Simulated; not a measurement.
# Scatterers in a Se chain started as a zigzag, part 4 of 5

Aim: how strongly do single defects scatter electrons in this chain?

DFT LDA, plane waves, PAW; relaxation of a chain's period (the session's first sound run).

So far, conductance of the junction (G₀): step 5 (transmission between the leads, 16 atoms, spin collinear …) 0.660.

### 7. Relaxing the junction, 17 atoms, spin none, defect S placed at the side, top site

This step: DFT LDA, plane waves, PAW; relaxation of a junction in a chain, ends held.

System of this step: Se chain started as a zigzag, S placed at the side, top site. The cell holds 17 atoms: 16 Se and 1 S. Cell: a = 9.000 Å, b = 7.500 Å, c = 32.578 Å, α = 90.0°, β = 90.0°, γ = 90.0°. Regions: held atoms, 12 atoms (12 Se); free atoms, 5 atoms (4 Se and 1 S). Vacuum lies along a and b. The structure's axis is c.

5 atoms at the defect are free to relax, while 12 stay where the perfect chain has them, so that the ends still repeat as a lead.

The input, input.yaml:

```yaml
crystal:
  lattice:
    - [9.0, 0.0, 0.0]
    - [0.0, 7.5, 0.0]
    - [0.0, 0.0, 32.5784935786]
  atoms:
    - { symbol: Se, position: [0.435294992, 0.5, 0.0] }
    - { symbol: Se, position: [0.564705008, 0.5, 0.0625] }
    - { symbol: Se, position: [0.435294992, 0.5, 0.125] }
    - { symbol: Se, position: [0.564705008, 0.5, 0.1875] }
    - { symbol: Se, position: [0.435294992, 0.5, 0.25] }
    - { symbol: Se, position: [0.564705008, 0.5, 0.3125] }
    - { symbol: Se, position: [0.435294992, 0.5, 0.375] }
    - { symbol: Se, position: [0.564705008, 0.5, 0.4375] }
    - { symbol: Se, position: [0.435294992, 0.5, 0.5] }
    - { symbol: Se, position: [0.564705008, 0.5, 0.5625] }
    - { symbol: Se, position: [0.435294992, 0.5, 0.625] }
    - { symbol: Se, position: [0.564705008, 0.5, 0.6875] }
    - { symbol: Se, position: [0.435294992, 0.5, 0.75] }
    - { symbol: Se, position: [0.564705008, 0.5, 0.8125] }
    - { symbol: Se, position: [0.435294992, 0.5, 0.875] }
    - { symbol: Se, position: [0.564705008, 0.5, 0.9375] }
    - { symbol: S, position: [0.435294992, 0.791, 0.5] }
kpoints:
  mp_grid: { grid: [1, 1, 2] }
scf:
  occupations: { method: fermi_dirac, width: 0.05 }
hamiltonian:
  xc: lda
relax:
  constraints: [{ sites: [0, 1, 2, 3, 4, 5, 10, 11, 12, 13, 14, 15] }]
  f_tol: 0.03
  max_steps: 40
```

On the command line:

```console
dft run input.yaml --threads 4 --pin off --max-ram 8192MiB --backend cpu --events-out ev --progress --plain --runs-dir out
```

Numbers of over 12 decimals in the logs are rounded to 6 here.

Output:

```text
[...]
Crystal: 17 atoms, lattice volume = 2199.048 Å³
Basis set: ecut = 420 eV, 43027 PW (Γ)
Bands: 158, of which v1, the nominal top of the filled ones, is band 131 counted from 1 (130 counted from 0)
Symmetry: 1 space group operations
k-points: 2
[...]
SCF iter   1: F=—  HF=-86991.595422 eV  |F-HF|=—  |Δ(HF+E_count)|=         —  Δρ=2.53e-3  dr2=1.36e-1  ethr=1.77e-3  ⟨swp⟩=6.0  Hψ=1121  notcnv=0  defer=12
[...]
SCF iter   6: F=-86991.601840 eV  HF=-86991.601845 eV  |F-HF|=5.61e-6  |Δ(HF+E_count)|=   1.36e-5  Δρ=1.07e-5  dr2=7.74e-6  ethr=8.59e-9  ⟨swp⟩=4.0  Hψ=1114  notcnv=0
SCF 1 converged in 6 iterations: F = -86991.601840 eV  dr2 = 7.74e-6
[...]
relax step   1: F+E_penalty+E_count = -86991.60183965 eV  Δ(F+E_penalty+E_count) = +0.000e0 eV  max|allowed force component| = 1.375e0 eV/Å  Δτ_max = 0.0000 Å  (6 SCF iters, dr2 threshold 2.25e-5 eV, accepted)
[...]
SCF iter   5: F=-86991.790026 eV  HF=-86991.790092 eV  |F-HF|=6.62e-5  |Δ(HF+E_count)|=   2.80e-5  Δρ=3.22e-5  dr2=7.39e-5  ethr=3.82e-8  ⟨swp⟩=3.0  Hψ=1105  notcnv=0
SCF 2 converged in 5 iterations: F = -86991.790026 eV  dr2 = 7.39e-5
relax step   2: F+E_penalty+E_count = -86991.79002570 eV  Δ(F+E_penalty+E_count) = -1.882e-1 eV  max|allowed force component| = 5.967e-1 eV/Å  Δτ_max = 0.1009 Å  (5 SCF iters, dr2 threshold 1.00e-4 eV, accepted)
SCF iter   1: F=—  HF=-86991.881603 eV  |F-HF|=—  |Δ(HF+E_count)|=         —  Δρ=2.36e-3  dr2=8.61e-2  ethr=2.34e-3  ⟨swp⟩=4.0  Hψ=706  notcnv=0  defer=13
[...]
SCF iter   6: F=-86991.860610 eV  HF=-86991.860617 eV  |F-HF|=7.57e-6  |Δ(HF+E_count)|=   1.54e-5  Δρ=1.43e-5  dr2=9.34e-6  ethr=8.49e-9  ⟨swp⟩=2.0  Hψ=1139  notcnv=0
SCF 3 converged in 6 iterations: F = -86991.860610 eV  dr2 = 9.34e-6
relax step   3: F+E_penalty+E_count = -86991.86060977 eV  Δ(F+E_penalty+E_count) = -7.058e-2 eV  max|allowed force component| = 1.830e-1 eV/Å  Δτ_max = 0.1726 Å  (6 SCF iters, dr2 threshold 2.23e-5 eV, accepted)
[... from here on, the SCF cycles and remarks between the steps are left out ...]
relax step   4: F+E_penalty+E_count = -86991.88900880 eV  Δ(F+E_penalty+E_count) = -2.840e-2 eV  max|allowed force component| = 1.205e-1 eV/Å  Δτ_max = 0.1929 Å  (7 SCF iters, dr2 threshold 3.15e-6 eV, accepted)
relax step   5: F+E_penalty+E_count = -86991.91960820 eV  Δ(F+E_penalty+E_count) = -3.060e-2 eV  max|allowed force component| = 9.311e-2 eV/Å  Δτ_max = 0.1948 Å  (8 SCF iters, dr2 threshold 1.37e-6 eV, accepted)
relax step   6: F+E_penalty+E_count = -86991.94787258 eV  Δ(F+E_penalty+E_count) = -2.826e-2 eV  max|allowed force component| = 8.827e-2 eV/Å  Δτ_max = 0.1995 Å  (8 SCF iters, dr2 threshold 3.76e-6 eV, accepted)
relax step   7: F+E_penalty+E_count = -86991.96756740 eV  Δ(F+E_penalty+E_count) = -1.969e-2 eV  max|allowed force component| = 1.379e-1 eV/Å  Δτ_max = 0.1930 Å  (6 SCF iters, dr2 threshold 4.65e-6 eV, accepted)
relax step   8: F+E_penalty+E_count = -86991.99139692 eV  Δ(F+E_penalty+E_count) = -2.383e-2 eV  max|allowed force component| = 1.818e-1 eV/Å  Δτ_max = 0.1936 Å  (6 SCF iters, dr2 threshold 1.71e-5 eV, accepted)
relax step   9: F+E_penalty+E_count = -86992.03207671 eV  Δ(F+E_penalty+E_count) = -4.068e-2 eV  max|allowed force component| = 2.463e-1 eV/Å  Δτ_max = 0.1967 Å  (6 SCF iters, dr2 threshold 3.31e-5 eV, accepted)
relax step  10: F+E_penalty+E_count = -86992.08877442 eV  Δ(F+E_penalty+E_count) = -5.670e-2 eV  max|allowed force component| = 2.413e-1 eV/Å  Δτ_max = 0.1952 Å  (5 SCF iters, dr2 threshold 6.07e-5 eV, accepted)
relax step  11: F+E_penalty+E_count = -86992.13862051 eV  Δ(F+E_penalty+E_count) = -4.985e-2 eV  max|allowed force component| = 2.610e-1 eV/Å  Δτ_max = 0.1943 Å  (6 SCF iters, dr2 threshold 5.59e-5 eV, accepted)
relax step  12: F+E_penalty+E_count = -86992.21086726 eV  Δ(F+E_penalty+E_count) = -7.225e-2 eV  max|allowed force component| = 3.221e-1 eV/Å  Δτ_max = 0.1951 Å  (5 SCF iters, dr2 threshold 6.54e-5 eV, accepted)
relax step  13: F+E_penalty+E_count = -86992.30402548 eV  Δ(F+E_penalty+E_count) = -9.316e-2 eV  max|allowed force component| = 4.318e-1 eV/Å  Δτ_max = 0.1935 Å  (5 SCF iters, dr2 threshold 1.00e-4 eV, accepted)
relax step  14: F+E_penalty+E_count = -86992.38889438 eV  Δ(F+E_penalty+E_count) = -8.487e-2 eV  max|allowed force component| = 2.455e-1 eV/Å  Δτ_max = 0.1908 Å  (5 SCF iters, dr2 threshold 1.00e-4 eV, accepted)
relax step  15: F+E_penalty+E_count = -86992.48065306 eV  Δ(F+E_penalty+E_count) = -9.176e-2 eV  max|allowed force component| = 4.110e-1 eV/Å  Δτ_max = 0.1955 Å  (5 SCF iters, dr2 threshold 1.95e-5 eV, accepted)
relax step  16: F+E_penalty+E_count = -86992.58549721 eV  Δ(F+E_penalty+E_count) = -1.048e-1 eV  max|allowed force component| = 4.508e-1 eV/Å  Δτ_max = 0.1951 Å  (5 SCF iters, dr2 threshold 5.46e-5 eV, accepted)
relax step  17: F+E_penalty+E_count = -86992.72690437 eV  Δ(F+E_penalty+E_count) = -1.414e-1 eV  max|allowed force component| = 5.558e-1 eV/Å  Δτ_max = 0.1933 Å  (5 SCF iters, dr2 threshold 1.00e-4 eV, accepted)
relax step  18: F+E_penalty+E_count = -86992.81274923 eV  Δ(F+E_penalty+E_count) = -8.584e-2 eV  max|allowed force component| = 2.575e-1 eV/Å  Δτ_max = 0.1947 Å  (5 SCF iters, dr2 threshold 1.00e-4 eV, accepted)
relax step  19: F+E_penalty+E_count = -86992.75701847 eV  Δ(F+E_penalty+E_count) = +5.573e-2 eV  max|allowed force component| = 9.009e-1 eV/Å  Δτ_max = 0.1936 Å  (5 SCF iters, dr2 threshold 1.42e-5 eV, rejected (line search))
relax step  20: F+E_penalty+E_count = -86992.84401979 eV  Δ(F+E_penalty+E_count) = -3.127e-2 eV  max|allowed force component| = 1.246e-1 eV/Å  Δτ_max = 0.0943 Å  (7 SCF iters, accepted)
relax step  21: F+E_penalty+E_count = -86992.86170553 eV  Δ(F+E_penalty+E_count) = -1.769e-2 eV  max|allowed force component| = 8.610e-2 eV/Å  Δτ_max = 0.1000 Å  (5 SCF iters, dr2 threshold 3.33e-6 eV, accepted)
relax step  22: F+E_penalty+E_count = -86992.88064749 eV  Δ(F+E_penalty+E_count) = -1.894e-2 eV  max|allowed force component| = 4.945e-2 eV/Å  Δτ_max = 0.1500 Å  (5 SCF iters, dr2 threshold 1.73e-6 eV, accepted)
relax step  23: F+E_penalty+E_count = -86992.89546390 eV  Δ(F+E_penalty+E_count) = -1.482e-2 eV  max|allowed force component| = 6.446e-2 eV/Å  Δτ_max = 0.1948 Å  (7 SCF iters, accepted)
relax step  24: F+E_penalty+E_count = -86992.90199173 eV  Δ(F+E_penalty+E_count) = -6.528e-3 eV  max|allowed force component| = 5.159e-2 eV/Å  Δτ_max = 0.1919 Å  (6 SCF iters, dr2 threshold 1.37e-6 eV, accepted)
relax step  25: F+E_penalty+E_count = -86992.90384275 eV  Δ(F+E_penalty+E_count) = -1.851e-3 eV  max|allowed force component| = 3.740e-2 eV/Å  Δτ_max = 0.1236 Å  (5 SCF iters, dr2 threshold 1.71e-6 eV, accepted)
relax step  26: F+E_penalty+E_count = -86992.90494936 eV  Δ(F+E_penalty+E_count) = -1.107e-3 eV  max|allowed force component| = 2.446e-2 eV/Å  Δτ_max = 0.0830 Å  (6 SCF iters, accepted)
relax step  27: F+E_penalty+E_count = -86992.90555149 eV  Δ(F+E_penalty+E_count) = -6.021e-4 eV  max|allowed force component| = 2.368e-2 eV/Å  Δτ_max = 0.0474 Å  (6 SCF iters, accepted)
relax step  28: F+E_penalty+E_count = -86992.90621189 eV  Δ(F+E_penalty+E_count) = -6.604e-4 eV  max|allowed force component| = 2.411e-2 eV/Å  Δτ_max = 0.0910 Å  (6 SCF iters, accepted)
relax step  29: F+E_penalty+E_count = -86992.90634215 eV  Δ(F+E_penalty+E_count) = -1.303e-4 eV  max|allowed force component| = 3.329e-2 eV/Å  Δτ_max = 0.0434 Å  (6 SCF iters, accepted)
relax step  30: F+E_penalty+E_count = -86992.90646816 eV  Δ(F+E_penalty+E_count) = -1.260e-4 eV  max|allowed force component| = 1.263e-2 eV/Å  Δτ_max = 0.0201 Å  (4 SCF iters, dr2 threshold 1.11e-6 eV, accepted)
[...]
SCF iter   3: F=-86992.906468 eV  HF=-86992.906468 eV  |F-HF|=1.16e-9  |Δ(HF+E_count)|=   1.09e-7  Δρ=3.57e-7  dr2=3.46e-9  ethr=3.82e-11  ⟨swp⟩=2.0  Hψ=1136  notcnv=0
SCF 31 converged in 3 iterations: F = -86992.906468 eV  dr2 = 3.46e-9
relax step  31: F+E_penalty+E_count = -86992.90646838 eV  Δ(F+E_penalty+E_count) = -2.159e-7 eV  max|allowed force component| = 1.260e-2 eV/Å  Δτ_max = 0.0000 Å  (3 SCF iters, accepted)
SCF converged after 3 iterations
Free energy (F): -86992.906468 eV
[...]
Internal energy: -86992.864150 eV  (E = F + TS)
E sigma→0 (E₀):  -86992.885309 eV
Entropy (-TS):   -0.042318 eV (-2.489 meV/atom)
Fermi energy:    -2.750305 eV
[...]
--- Forces (eV/Å), atoms counted from 1 ---
  atom   1  Se    -0.14855583    -0.03074060    -0.01105046
  atom   2  Se     0.10361538    -0.00524976    -0.00737945
  atom   3  Se    -0.05403014     0.03024455     0.03152486
  atom   4  Se     0.08455569     0.05466759     0.00067874
  atom   5  Se    -0.14113975    -0.02840689     0.06662888
  atom   6  Se     0.05563829    -0.02788993     0.07741131
  atom   7  Se     0.00267605     0.00102052     0.00151226
  atom   8  Se    -0.01256028     0.00423415     0.00694377
  atom   9  Se     0.01260217    -0.00216252    -0.00610966
  atom  10  Se    -0.00152587     0.00233989     0.00026331
  atom  11  Se     0.07768171     0.00300156    -0.03234084
  atom  12  Se     0.09093241    -0.05822439    -0.25109794
  atom  13  Se    -0.16101875    -0.02486820     0.10724268
  atom  14  Se     0.00161441     0.05495739     0.03081653
  atom  15  Se    -0.05214203     0.03404746    -0.01325961
  atom  16  Se     0.14211436    -0.00066784     0.00114721
  atom  17  S     -0.00041068    -0.00626829    -0.00296165
  max |Σ_I F_I| component: 4.71e-5 eV/Å
--- Relaxed structure (31 steps of the walk, 30 accepted, 0 SCFs on fresh bases) ---
  F+E_penalty+E_count = -86992.90646838 eV   max|allowed force component| = 1.260e-2 eV/Å
  atoms:
    - { symbol: Se, position: [0.435295, 0.5, 0.0] }
    - { symbol: Se, position: [0.564705008, 0.5, 0.0625] }
    - { symbol: Se, position: [0.435295, 0.5, 0.125] }
    - { symbol: Se, position: [0.564705008, 0.5, 0.1875] }
    - { symbol: Se, position: [0.435295, 0.5, 0.25] }
    - { symbol: Se, position: [0.564705008, 0.5, 0.3125] }
    - { symbol: Se, position: [0.432429, 0.455503, 0.374726] }
    - { symbol: Se, position: [0.518991, 0.511674, 0.441569] }
    - { symbol: Se, position: [0.334169, 0.606864, 0.488156] }
    - { symbol: Se, position: [0.571245, 0.655893, 0.574281] }
    - { symbol: Se, position: [0.435295, 0.5, 0.625] }
    - { symbol: Se, position: [0.564705008, 0.5, 0.6875] }
    - { symbol: Se, position: [0.435295, 0.5, 0.75] }
    - { symbol: Se, position: [0.564705008, 0.5, 0.8125] }
    - { symbol: Se, position: [0.435295, 0.5, 0.875000] }
    - { symbol: Se, position: [0.564705008, 0.5, 0.9375] }
    - { symbol: S, position: [0.426729, 0.800511, 0.531580] }
```

The job ended after 3.2 min (4 threads of AMD EPYC 7B13 (Zen 3), shared host; peak memory 3.2 GiB; 12 min of CPU time).

The steps of the relaxation (22 of 31):

```csv
step,energy less that of the first step (eV),largest force component (eV/Å)
1,0.0000,1.3750
2,-0.1882,0.5967
4,-0.2872,0.1205
5,-0.3178,0.0931
7,-0.3657,0.1379
8,-0.3896,0.1818
10,-0.4869,0.2413
11,-0.5368,0.2610
12,-0.6090,0.3221
14,-0.7871,0.2455
15,-0.8788,0.4110
17,-1.1251,0.5558
18,-1.2109,0.2575
20,-1.2422,0.1246
21,-1.2599,0.0861
22,-1.2788,0.0494
24,-1.3002,0.0516
25,-1.3020,0.0374
27,-1.3037,0.0237
28,-1.3044,0.0241
30,-1.3046,0.0126
31,-1.3046,0.0126
```

Relaxation step 19 was tried and not accepted.

The atoms that moved most (Å):

```csv
atom,dx,dy,dz,length
Se9,-0.910,0.801,-0.386,1.273
Se10,0.059,1.169,0.384,1.232
S17,-0.077,0.071,1.029,1.034
Se8,-0.411,0.088,0.133,0.441
Se7,-0.026,-0.334,-0.009,0.335
```

Numbers from this step:

```
energy at zero smearing : -86992.8853 eV
```

The largest force component on a free atom ends at 0.013 eV/Å, under the limit of 0.03. S ends nearest to Se at 2.19 Å and Se at 2.19 Å. 2 atoms of the wire itself, hydrogen apart, moved by over 0.45 Å, up to 1.27 Å.

(Part 4 of 5 ends here.)

[Logs are printed without paths, hosts, clocks, repeated set-up lines and the standing remarks that a program may print on its own settings, such as how far it seeks lower states.]

[Hosts, paths, dates, database ids (printed as entryN), source tags and the programs' standing remarks are cut or masked in the printed files.]
